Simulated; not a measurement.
# Cs on Os(0001): change of the work function, part 3 of 5

How does Cs on the hcp site change the work function of Os(0001) as the layer fills?

Plane-wave DFT, PBE, built-in PAW (the session's first sound run).

So far, work function, upper face (eV): step 2 (the clean slab) 5.36; step 3 (37 atoms, coverage 0.111 ML, cell 3x3) 1.91.

## Step 4: Adsorbate added, k-mesh 7×7×1, coverage 0.25 ML

System of this step: Cs/Os(0001). The cell holds 17 atoms: 16 Os and 1 Cs. Cell: a = 5.480 Å, b = 5.480 Å, c = 28.206 Å, α = 90.0°, β = 90.0°, γ = 60.0°. Vacuum lies along c.

Another coverage, to see how the dipoles act on each other as their distance changes.

Contents of input.yaml:

```yaml
crystal:
  lattice:
    - [5.48, 0.0, 0.0]
    - [2.74, 4.7458192128, 0.0]
    - [0.0, 0.0, 28.2062820582]
  atoms:
    - { symbol: Os, position: [0.3333333333, 0.3333333333, 0.3190778558] }
    - { symbol: Os, position: [0.0, 0.0, 0.3957710547] }
    - { symbol: Os, position: [0.3333333333, 0.3333333333, 0.4730268695] }
    - { symbol: Os, position: [0.0, 0.0, 0.5478197669] }
    - { symbol: Os, position: [0.3333333333, 0.8333333333, 0.3190778558] }
    - { symbol: Os, position: [0.0, 0.5, 0.3957710547] }
    - { symbol: Os, position: [0.3333333333, 0.8333333333, 0.4730268695] }
    - { symbol: Os, position: [0.0, 0.5, 0.5478197669] }
    - { symbol: Os, position: [0.8333333333, 0.3333333333, 0.3190778558] }
    - { symbol: Os, position: [0.5, 0.0, 0.3957710547] }
    - { symbol: Os, position: [0.8333333333, 0.3333333333, 0.4730268695] }
    - { symbol: Os, position: [0.5, 0.0, 0.5478197669] }
    - { symbol: Os, position: [0.8333333333, 0.8333333333, 0.3190778558] }
    - { symbol: Os, position: [0.5, 0.5, 0.3957710547] }
    - { symbol: Os, position: [0.8333333333, 0.8333333333, 0.4730268695] }
    - { symbol: Os, position: [0.5, 0.5, 0.5478197669] }
    - { symbol: Cs, position: [0.3333333333, 0.3333333333, 0.6809221442] }
kpoints:
  mp_grid: { grid: [7, 7, 1] }
hamiltonian:
  xc: pbe
scf:
  occupations: { method: fermi_dirac, width: 0.1 }
  convergence: { dr2_threshold: 1.0e-08 }
efield:
  axis: 3
  dipole_correction: true
  ramp_position: 0.97
  ramp_width: 0.06
relax:
  f_tol: 0.02
  max_steps: 60
  constraints: [{ sites: [0, 1, 4, 5, 8, 9, 12, 13] }]
output:
  bader: true
  dos: { projected: true, e_range: [-8, 4] }
  write_potential: true
  write_density: true
  volumetric_format: npy
  elf: true
```

Started as:

```
$ dft run input.yaml --threads 4 --pin off --max-ram 12288MiB --backend cpu --events-out ev --progress --plain --runs-dir out
```

Numbers of over 12 decimals in the logs are rounded to 6 here.

The log of the run:

```text
[...]
Crystal: 17 atoms, lattice volume = 733.563 Å³
Basis set: ecut = 420 eV, 14261 PW (Γ), exchange–correlation on 80×80×384 points (8 copies of the dense FFT grid, shifted against one another)
Bands: 159, of which v1, the nominal top of the filled ones, is band 133 counted from 1 (132 counted from 0)
Symmetry: 6 space group operations
[...]
k-points: 8 of 49 (time reversal used)
[...]
SCF iter   1: F=—  HF=-187815.111607 eV  |F-HF|=—  |Δ(HF+E_count)|=         —  Δρ=5.94e-3  dr2=5.52e-1  ethr=1.77e-3  p=0.497 e·Å  D=1.23e-1 V/Å  ΔV_dip=-3.46 eV  dr2_dipole=1.31e-1  V_vac-E_F(+/−)=1.89/5.35 eV  ⟨swp⟩=9.4  Hψ=5866  notcnv=0
[...]
SCF iter  13: F=-187815.140604 eV  HF=-187815.140604 eV  |F-HF|=1.60e-9  |Δ(HF+E_count)|=  5.82e-10  Δρ=3.90e-7  dr2=3.38e-9  ethr=3.77e-12  p=0.469 e·Å  D=1.16e-1 V/Å  ΔV_dip=-3.26 eV  dr2_dipole=7.93e-10  V_vac-E_F(+/−)=2.10/5.36 eV  ⟨swp⟩=11.5  Hψ=8574  notcnv=0
SCF 1 converged in 13 iterations: F = -187815.140604 eV  dr2 = 3.38e-9
[...]
relax step   1: F+E_penalty+E_count = -187815.14060404 eV  Δ(F+E_penalty+E_count) = +0.000e0 eV  max|allowed force component| = 5.525e-1 eV/Å  Δτ_max = 0.0000 Å  (13 SCF iters, accepted)
[...]
SCF iter  10: F=-187815.191993 eV  HF=-187815.191993 eV  |F-HF|=4.07e-10  |Δ(HF+E_count)|=   4.13e-9  Δρ=2.87e-7  dr2=1.77e-9  ethr=3.77e-12  p=0.478 e·Å  D=1.18e-1 V/Å  ΔV_dip=-3.33 eV  dr2_dipole=4.42e-11  V_vac-E_F(+/−)=2.04/5.37 eV  ⟨swp⟩=11.0  Hψ=8607  notcnv=0
SCF 2 converged in 10 iterations: F = -187815.191993 eV  dr2 = 1.77e-9
relax step   2: F+E_penalty+E_count = -187815.19199276 eV  Δ(F+E_penalty+E_count) = -5.139e-2 eV  max|allowed force component| = 5.223e-1 eV/Å  Δτ_max = 0.0896 Å  (10 SCF iters, accepted)
SCF iter   1: F=—  HF=-187815.287717 eV  |F-HF|=—  |Δ(HF+E_count)|=         —  Δρ=1.89e-3  dr2=2.14e-1  ethr=4.41e-4  p=0.478 e·Å  D=1.18e-1 V/Å  ΔV_dip=-3.33 eV  dr2_dipole=3.15e-3  V_vac-E_F(+/−)=2.05/5.38 eV  ⟨swp⟩=4.9  Hψ=2981  notcnv=0
[...]
SCF iter  12: F=-187815.282656 eV  HF=-187815.282656 eV  |F-HF|=5.53e-10  |Δ(HF+E_count)|=   3.75e-9  Δρ=3.83e-7  dr2=2.86e-9  ethr=3.77e-12  p=0.502 e·Å  D=1.24e-1 V/Å  ΔV_dip=-3.49 eV  dr2_dipole=5.14e-10  V_vac-E_F(+/−)=1.87/5.37 eV  ⟨swp⟩=11.4  Hψ=8796  notcnv=0
SCF 3 converged in 12 iterations: F = -187815.282656 eV  dr2 = 2.86e-9
relax step   3: F+E_penalty+E_count = -187815.28265583 eV  Δ(F+E_penalty+E_count) = -9.066e-2 eV  max|allowed force component| = 3.589e-1 eV/Å  Δτ_max = 0.1955 Å  (12 SCF iters, accepted)
[...]
relax step   4: F+E_penalty+E_count = -187815.32948361 eV  Δ(F+E_penalty+E_count) = -4.683e-2 eV  max|allowed force component| = 9.325e-2 eV/Å  Δτ_max = 0.1954 Å  (12 SCF iters, accepted)
[...]
relax step   5: F+E_penalty+E_count = -187815.33164529 eV  Δ(F+E_penalty+E_count) = -2.162e-3 eV  max|allowed force component| = 4.470e-2 eV/Å  Δτ_max = 0.0294 Å  (10 SCF iters, accepted)
SCF iter   1: F=—  HF=-187815.331019 eV  |F-HF|=—  |Δ(HF+E_count)|=         —  Δρ=2.15e-4  dr2=2.85e-3  ethr=4.31e-6  p=0.537 e·Å  D=1.33e-1 V/Å  ΔV_dip=-3.74 eV  dr2_dipole=3.62e-4  V_vac-E_F(+/−)=1.63/5.37 eV  ⟨swp⟩=3.2  Hψ=2372  notcnv=0
[...]
SCF iter   9: F=-187815.332138 eV  HF=-187815.332138 eV  |F-HF|=2.01e-9  |Δ(HF+E_count)|=   1.23e-8  Δρ=3.92e-7  dr2=3.31e-9  ethr=3.77e-12  p=0.541 e·Å  D=1.33e-1 V/Å  ΔV_dip=-3.76 eV  dr2_dipole=1.52e-11  V_vac-E_F(+/−)=1.61/5.37 eV  ⟨swp⟩=12.2  Hψ=8715  notcnv=0
SCF 6 converged in 9 iterations: F = -187815.332138 eV  dr2 = 3.31e-9
relax step   6: F+E_penalty+E_count = -187815.33213825 eV  Δ(F+E_penalty+E_count) = -4.930e-4 eV  max|allowed force component| = 7.826e-3 eV/Å  Δτ_max = 0.0199 Å  (9 SCF iters, accepted)
[...]
SCF converged after 9 iterations
Free energy (F): -187815.332138 eV
[...]
Internal energy: -187814.879517 eV  (E = F + TS)
E sigma→0 (E₀):  -187815.105828 eV
Entropy (-TS):   -0.452621 eV (-26.625 meV/atom)
Fermi energy:    6.308318 eV
Dipole field:    D = 0.133456 V/Å  (p = 0.541020 e·Å, saw-weighted, corrected)
Work function:   Φ+ = 1.6080 eV   Φ− = 5.3725 eV
[...]
--- Forces (eV/Å), atoms counted from 1 ---
  atom   1  Os     0.00000000     0.00000000     0.60534716
  atom   2  Os    -0.00000000    -0.00000000    -0.54028190
  atom   3  Os     0.00000000     0.00000000    -0.00751831
  atom   4  Os    -0.00000000    -0.00000000     0.00453732
  atom   5  Os    -0.00514367     0.00296970     0.55269966
  atom   6  Os     0.01098377    -0.00634148    -0.57341227
  atom   7  Os    -0.00677719     0.00391281    -0.00046973
  atom   8  Os     0.00047986    -0.00027705     0.00157816
  atom   9  Os     0.00000000    -0.00593940     0.55269966
  atom  10  Os     0.00000000     0.01268296    -0.57341227
  atom  11  Os     0.00000000    -0.00782563    -0.00046973
  atom  12  Os    -0.00000000     0.00055410     0.00157816
  atom  13  Os     0.00514367     0.00296970     0.55269966
  atom  14  Os    -0.01098377    -0.00634148    -0.57341227
  atom  15  Os     0.00677719     0.00391281    -0.00046973
  atom  16  Os    -0.00047986    -0.00027705     0.00157816
  atom  17  Cs     0.00000000    -0.00000000    -0.00330331
  max |Σ_I F_I| component: 3.16e-5 eV/Å
--- Band table (eV; the first three rows and the last of 8) ---
  k-point 0: bands = [... 129 lower, 6.6942, 6.7261, 6.7261, 7.4593, 7.4593, 7.4940, 7.5775, 7.5938, ... 22 higher]
  k-point 1: bands = [... 129 lower, 6.5773, 6.6583, 6.6586, 6.6836, 6.7841, 6.8506, 7.3160, 7.4009, ... 22 higher]
  k-point 2: bands = [... 129 lower, 6.1184, 6.1334, 6.2895, 6.5506, 6.6235, 6.8128, 6.8946, 6.9431, ... 22 higher]
  k-point 7: bands = [... 129 lower, 5.6796, 5.8187, 5.8725, 5.9914, 6.0019, 6.0202, 6.6447, 6.9475, ... 22 higher]
--- Relaxed structure (6 steps of the walk, 6 accepted, 0 SCFs on fresh bases) ---
  F+E_penalty+E_count = -187815.33213825 eV   max|allowed force component| = 7.826e-3 eV/Å
  atoms:
    - { symbol: Os, position: [0.333333, 0.333333, 0.3190778558] }
[...]
- { symbol: Os, position: [0.333333, 0.333333, 0.472972] }
    - { symbol: Os, position: [1.62730038725174e-17, 1.6434419810246774e-17, 0.548309] }
    - { symbol: Os, position: [0.333333, 0.833333, 0.3190778558] }
    - { symbol: Os, position: [2.7755575615628914e-17, 0.500000, 0.3957710547] }
    - { symbol: Os, position: [0.332906, 0.833547, 0.472752] }
    - { symbol: Os, position: [-0.00415526, 0.502078, 0.547897] }
    - { symbol: Os, position: [0.833333, 0.333333, 0.3190778558] }
    - { symbol: Os, position: [0.5, 1.6326809185093856e-17, 0.3957710547] }
    - { symbol: Os, position: [0.833547, 0.332906, 0.472752] }
    - { symbol: Os, position: [0.502078, -0.00415526, 0.547897] }
    - { symbol: Os, position: [0.833333, 0.833333, 0.3190778558] }
    - { symbol: Os, position: [0.5, 0.500000, 0.3957710547] }
    - { symbol: Os, position: [0.833547, 0.833547, 0.472752] }
    - { symbol: Os, position: [0.502078, 0.502078, 0.547897] }
    - { symbol: Cs, position: [0.333333, 0.333333, 0.662140] }
--- Bader charges: 17 sites ---
  site symbol  charge [e]  shift [e]
     0     Os     -0.0688     0.0001
     1     Os      0.0642     0.0001
     2     Os      0.0584     0.0001
     3     Os     -0.1976     0.0001
     4     Os     -0.0689     0.0001
     5     Os      0.0643     0.0001
     6     Os      0.0674     0.0001
     7     Os     -0.2062     0.0001
     8     Os     -0.0689     0.0001
     9     Os      0.0644     0.0001
    10     Os      0.0674     0.0001
    11     Os     -0.2062     0.0001
    12     Os     -0.0690     0.0001
    13     Os      0.0644     0.0001
    14     Os      0.0674     0.0001
    15     Os     -0.2062     0.0001
    16     Cs      0.5739     0.0000
  estimated error of the sums over rays = 6.0e-4 e
```

The job ended after 4.5 min (4 threads of Arm Neoverse V1, shared host; peak memory 2.8 GiB).

The steps of the relaxation:

| step | energy less that of the first step (eV) | largest force component (eV/Å) |
| --- | --- | --- |
| 1 | 0.0000 | 0.5525 |
| 2 | -0.0514 | 0.5223 |
| 3 | -0.1421 | 0.3589 |
| 4 | -0.1889 | 0.0933 |
| 5 | -0.1910 | 0.0447 |
| 6 | -0.1915 | 0.0078 |

Forces are held to the 6 operations that the run works with; a distortion that breaks them can't arise in this run.

The atoms that moved most (Å):

```csv
atom,dx,dy,dz,length
Cs17,0.000,0.000,-0.530,0.530
Os12,0.000,-0.020,0.002,0.020
Os8,-0.017,0.010,0.002,0.020
Os16,0.017,0.010,0.002,0.020
Os4,0.000,0.000,0.014,0.014
Os11,0.000,-0.002,-0.008,0.008
Os7,-0.002,0.001,-0.008,0.008
Os15,0.002,0.001,-0.008,0.008
```

Numbers from this step:

```yaml
energy_at_zero_smearing: -187815.1058 eV
work_function_upper_face: 1.608 eV
work_function_lower_face: 5.372 eV
dipole_along_the_normal: 0.5410 e·Å
step_between_the_vacuum_levels: -3.764 eV
```

Running mean over 2.16323 Å of the planar mean; the ramp of the sawtooth is left out. Electron's electrostatic potential energy less the Fermi level against z:

```csv
z (Å),electron's electrostatic potential energy less the Fermi level (eV)
4,5.37
5,5.37
6,5.27
7,4.03
8,-5.08
9,-12.3
10,-12.8
11,-13.0
12,-13.0
13,-13.0
14,-13.3
15,-13.0
16,-10.1
17,-0.762
18,-0.642
19,-2.18
20,-0.483
21,1.09
22,1.44
23,1.55
24,1.59
25,1.60
```

The density of states has structure finer than the step of the table below, so its rows give means over 0.25 eV, whole bins alone (the curve runs from -8 to 1.98 eV). Peaks (eV: height): -4.930: 48.3, -2.560: 41.7, -2.470: 44.6, -2.290: 42.3, -2.080: 38.5, -1.650: 44.7, 1.440: 43.0.

Table of density of states by energy, zero at the Fermi level; means over each step:

| energy (eV) | density of states (states/eV a cell) |
| --- | --- |
| -7.75 | 2.13 |
| -7.50 | 6.23 |
| -7.25 | 9.43 |
| -7.00 | 13.6 |
| -6.75 | 11.8 |
| -6.50 | 13.1 |
| -6.25 | 14.8 |
| -6.00 | 16.7 |
| -5.75 | 16.2 |
| -5.50 | 10.7 |
| -5.25 | 13.1 |
| -5.00 | 22.7 |
| -4.75 | 12.3 |
| -4.50 | 17.7 |
| -4.25 | 17.8 |
| -4.00 | 6.32 |
| -3.75 | 14.1 |
| -3.50 | 18.9 |
| -3.25 | 23.8 |
| -3.00 | 19.8 |
| -2.75 | 18.4 |
| -2.50 | 34.8 |
| -2.25 | 28.7 |
| -2.00 | 25.1 |
| -1.75 | 24.7 |
| -1.50 | 16.1 |
| -1.25 | 12.1 |
| -1.00 | 11.4 |
| -0.75 | 14.3 |
| -0.50 | 19.1 |
| -0.25 | 15.4 |
| 0.00 | 11.6 |
| 0.25 | 17.1 |
| 0.50 | 15.8 |
| 0.75 | 18.8 |
| 1.00 | 11.4 |
| 1.25 | 18.2 |
| 1.50 | 29.2 |
| 1.75 | 23.6 |

Projected DOS per atom over height of the atomic layer and energy from the Fermi level. Layers: Os4 Os4 Os4 Os4 Cs from below.

Ten even steps from '_' (0.01 states/eV) to '@' (2.49 states/eV), each cell a mean:
```
==****==..
++======::
----::--::
==::::==::
--::::--..
++--::==__
--::::--__
----::--..
**====**__
@@++++@@__
======**__
++++++++__
--====--__
::----::__
--==----__
========__
::----::__
--====--__
..==++::__
..====::__
..----..__
__________
```
Columns: height of the atomic layer (Å) from 9 to 18.7 (not evenly spaced); rows upwards: energy from the Fermi level (eV) from -7.96 to 1.95.

ELF in the ca plane at fractional y = 0.333, with atoms of Os and Cs within 0.2 Å of it. It is the smooth field of the valence electrons, not physical close to the nuclei.

Ten even steps from '0' (0.01) to '9' (0.88), each cell a mean:
```
76443333334675333333333200000000000000000000
57533333336767433344443210000000000000000000
47533333336647433344443210000000000000000000
77433333335776433333433210000000000000000000
54333333333453333333332100011000000000000000
33332453233333333443222002555310000000000000
33332453233333333443221137998741000000000000
54343333333453333333321279999963100000000000
77433333335777433334421498559984100000000000
47533333336647533344421596017985200000000000
67533333336767433334421597228985100000000000
65343333334665333233321389889974100000000000
33332343333333333343321159999852000000000000
43332453233333333453221015777520000000000000
33333343333333333443332101222100000000000000
```
Columns run along c (16.0 Å, from fractional 0.32 to 0.89 of the cell), rows up along a (5.5 Å). Atoms in or near the plane, at fractional coordinates: Os at (0.47, 0.33), Os at (0.47, 0.83), Cs at (0.66, 0.33).

Valence density in the ca plane at fractional y = 0.333, with atoms of Os and Cs within 0.2 Å of it. It is the smooth field of the valence electrons, not physical close to the nuclei.

Values in e/Å³, 8 rows by 16 columns, each cell a mean:
```
3.9 0.5 0.5 1.1 4.8 0.9 0.5 0.2 0.0 0.0 0.0 0.0 0.0 0.0 0.0 0.0
5.4 0.5 0.4 1.5 6.6 1.2 0.4 0.2 0.0 0.0 0.0 0.0 0.0 0.0 0.0 0.0
1.2 0.5 0.9 0.5 1.4 0.5 0.9 0.3 0.0 0.0 0.0 0.0 0.0 0.0 0.0 0.0
0.5 0.6 1.3 0.4 0.6 0.5 1.3 0.4 0.1 0.4 0.3 0.0 0.0 0.0 0.0 0.0
3.9 0.5 0.5 1.1 4.8 0.9 0.5 0.2 0.3 0.9 0.8 0.1 0.0 0.0 0.0 0.0
5.4 0.5 0.4 1.4 6.6 1.2 0.4 0.2 0.4 0.7 0.8 0.1 0.0 0.0 0.0 0.0
1.2 0.5 0.9 0.5 1.4 0.5 0.9 0.3 0.2 0.7 0.5 0.0 0.0 0.0 0.0 0.0
0.5 0.6 1.3 0.4 0.6 0.5 1.3 0.4 0.1 0.1 0.1 0.0 0.0 0.0 0.0 0.0
```
Columns run along c (16.0 Å, from fractional 0.32 to 0.89 of the cell), rows up along a (5.5 Å). Atoms in or near the plane, at fractional coordinates: Os at (0.47, 0.33), Os at (0.47, 0.83), Cs at (0.66, 0.33).

Electrostatic potential energy in the ca plane at fractional y = 0.333, with atoms of Os and Cs within 0.2 Å of it. With pseudopotentials it is smooth inside the atoms' cores, unlike the true potential.

Ten even steps from '0' (-47 eV) to '9' (10 eV), each cell a mean:
```
13688778885213688778999999999999999999999999
00389989972000489999999999999999999999999999
00379999962000489999999999999999999999999999
01589888974001589889999999999999999999999999
45788667887545888668999999999999999999999999
88987545899888987446899999999999999999999999
88987545899888987446899998778999999999999999
45788667887445888668999975556899999999999999
01589888973001589889999864554689999999999999
00379999972000489999999855554589999999999999
00489989972000489999999854554689999999999999
13688778885213788888999875445789999999999999
67887556898767887557999987667899999999999999
88987435799888986446899999889999999999999999
67887556888767887557899999999999999999999999
```
Columns run along c (16.0 Å, from fractional 0.32 to 0.89 of the cell; values clipped at the 3rd and 97th percentile), rows up along a (5.5 Å). Atoms in or near the plane, at fractional coordinates: Os at (0.47, 0.33), Os at (0.47, 0.83), Cs at (0.66, 0.33).

The relaxation took 6 steps and lowered the energy by 0.19 eV; the largest force on the free atoms ends at 0.0078 eV/Å.

By hand: a sheet of dipoles makes a step −p/(ε₀A) in the electron's potential. With e/ε₀ = 180.95 V·Å, p = 0.5410 e·Å and A = 26.01 Å², that is −180.95 × (0.5410) / 26.01 = -3.764 eV, and the two vacuum levels of the run differ by -3.764 eV.

The covered face has 1.61 eV, -3.75 eV against the clean one; the bare back face has moved by -0.01 eV, a measure of how thin the slab is.

## Step 5: Work function against coverage

This step: plane-wave DFT, PBE, built-in PAW; work function against coverage.

The runs are now put side by side.

Numbers from this step:

| Item | Value |
| --- | --- |
| work function of the clean face | 5.357 eV |
| largest change of the work function | -3.749 eV |

Work function of the covered face against coverage:

```csv
coverage (adsorbates/nm²),work function of the covered face (eV)
0.00,5.36
1.71,1.91
3.85,1.61
```

The dipole per adsorbate comes from the change of the cell's dipole. Coverage, by row:

```csv
coverage (1/nm²),coverage (ML),work function (eV),change (eV),"dipole per adsorbate, positive end outwards (debye)",mean height of the added atoms over the highest substrate atom (Å)
1.709,0.1111,1.905,-3.452,5.355,3.284
3.845,0.25,1.608,-3.749,2.58,3.211
```

## Step 6: The 0.25 ML cell at another level of theory, cutoff 420 eV, functional revpbe

This step: plane-wave DFT, revPBE, built-in PAW.

The geometry is kept and the functional is revPBE.

Contents of input.yaml:

```yaml
crystal:
  lattice:
    - [5.48, 0.0, 0.0]
    - [2.74, 4.7458192128, 0.0]
    - [0.0, 0.0, 28.2062820582]
  atoms:
    - { symbol: Os, position: [0.3333333333, 0.3333333333, 0.3190778558] }
    - { symbol: Os, position: [0.0, 0.0, 0.3957710547] }
    - { symbol: Os, position: [0.3333333333, 0.3333333333, 0.4729722581] }
    - { symbol: Os, position: [0.0, 0.0, 0.5483090177] }
    - { symbol: Os, position: [0.3333333333, 0.8333333333, 0.3190778558] }
    - { symbol: Os, position: [0.0, 0.5, 0.3957710547] }
    - { symbol: Os, position: [0.3329055895, 0.8335472052, 0.4727522009] }
    - { symbol: Os, position: [-0.0041552634, 0.5020776317, 0.5478972076] }
    - { symbol: Os, position: [0.8333333333, 0.3333333333, 0.3190778558] }
    - { symbol: Os, position: [0.5, 0.0, 0.3957710547] }
    - { symbol: Os, position: [0.8335472052, 0.3329055895, 0.4727522009] }
    - { symbol: Os, position: [0.5020776317, -0.0041552634, 0.5478972076] }
    - { symbol: Os, position: [0.8333333333, 0.8333333333, 0.3190778558] }
    - { symbol: Os, position: [0.5, 0.5, 0.3957710547] }
    - { symbol: Os, position: [0.8335472052, 0.8335472052, 0.4727522009] }
    - { symbol: Os, position: [0.5020776317, 0.5020776317, 0.5478972076] }
    - { symbol: Cs, position: [0.3333333333, 0.3333333333, 0.6621400577] }
kpoints:
  mp_grid: { grid: [7, 7, 1] }
hamiltonian:
  xc: revpbe
scf:
  occupations: { method: fermi_dirac, width: 0.1 }
  convergence: { dr2_threshold: 1.0e-08 }
efield:
  axis: 3
  dipole_correction: true
  ramp_position: 0.97
  ramp_width: 0.06
output:
  write_potential: true
  write_density: true
  volumetric_format: npy
```

The log of the run:

```text
[...]
Crystal: 17 atoms, lattice volume = 733.563 Å³
Basis set: ecut = 420 eV, 14261 PW (Γ)
Bands: 159, of which v1, the nominal top of the filled ones, is band 133 counted from 1 (132 counted from 0)
Symmetry: 6 space group operations
[...]
k-points: 8 of 49 (time reversal used)
[...]
SCF iter   1: F=—  HF=-187972.577075 eV  |F-HF|=—  |Δ(HF+E_count)|=         —  Δρ=6.24e-3  dr2=2.32e0  ethr=1.77e-3  p=0.500 e·Å  D=1.23e-1 V/Å  ΔV_dip=-3.48 eV  dr2_dipole=7.75e-1  V_vac-E_F(+/−)=1.76/5.23 eV  ⟨swp⟩=9.2  Hψ=5777  notcnv=0
[...]
SCF iter  12: F=-187972.583768 eV  HF=-187972.583768 eV  |F-HF|=1.78e-9  |Δ(HF+E_count)|=  2.91e-11  Δρ=2.25e-7  dr2=1.38e-9  ethr=3.77e-12  p=0.533 e·Å  D=1.31e-1 V/Å  ΔV_dip=-3.71 eV  dr2_dipole=1.30e-10  V_vac-E_F(+/−)=1.53/5.24 eV  ⟨swp⟩=2.6  Hψ=2269  notcnv=0
SCF 1 converged in 12 iterations: F = -187972.583768 eV  dr2 = 1.38e-9
[...]
SCF converged after 12 iterations
Free energy (F): -187972.583768 eV
[...]
Internal energy: -187972.130510 eV  (E = F + TS)
E sigma→0 (E₀):  -187972.357139 eV
Entropy (-TS):   -0.453258 eV (-26.662 meV/atom)
Fermi energy:    6.405421 eV
Dipole field:    D = 0.131485 V/Å  (p = 0.533030 e·Å, saw-weighted, corrected)
Work function:   Φ+ = 1.5341 eV   Φ− = 5.2431 eV
[...]
--- Band table (eV; the first three rows and the last of 8) ---
  k-point 0: bands = [... 129 lower, 6.7627, 6.8220, 6.8220, 7.5562, 7.5562, 7.5922, 7.6736, 7.6834, ... 22 higher]
  k-point 1: bands = [... 129 lower, 6.6722, 6.7511, 6.7523, 6.7771, 6.8757, 6.9416, 7.4133, 7.4987, ... 22 higher]
  k-point 2: bands = [... 129 lower, 6.2137, 6.2288, 6.3853, 6.6467, 6.7264, 6.9136, 6.9922, 7.0414, ... 22 higher]
  k-point 7: bands = [... 129 lower, 5.7762, 5.9150, 5.9687, 6.0891, 6.1009, 6.1193, 6.7428, 7.0456, ... 22 higher]
```

Run time: 53 s. Hardware: 4 threads; peak memory 2.6 GiB; 3.3 min of CPU time.

The column dr2 measures how far the density is from self-consistency, as an energy; F and HF (Harris–Foulkes) agree once it is small.

This step gave:

- energy at zero smearing: -187972.3571 eV
- work function, upper face: 1.534 eV
- work function, lower face: 5.243 eV
- dipole along the normal: 0.5330 e·Å
- step between the vacuum levels: -3.709 eV

The work function comes to 1.53 eV, -0.07 eV from the first level.

(Part 3 of 5 ends here.)

[Logs are printed without paths, hosts, clocks, repeated set-up lines and the standing remarks that a program may print on its own settings, such as how far it seeks lower states.]

[Hosts, paths, dates, database ids (printed as entryN), source tags and the programs' standing remarks are cut or masked in the printed files.]

[Maps of the electrostatic potential energy from the program leave out the sawtooth potential of an applied field or a dipole correction, so their vacuum need not be flat; planar profiles and work functions include it.]

[The density of states shown here was stored with 400 of the rows of the run's finer table, so its peaks can read low, often by over a quarter, or be missed, and its means over a window can be off by a tenth or more.]
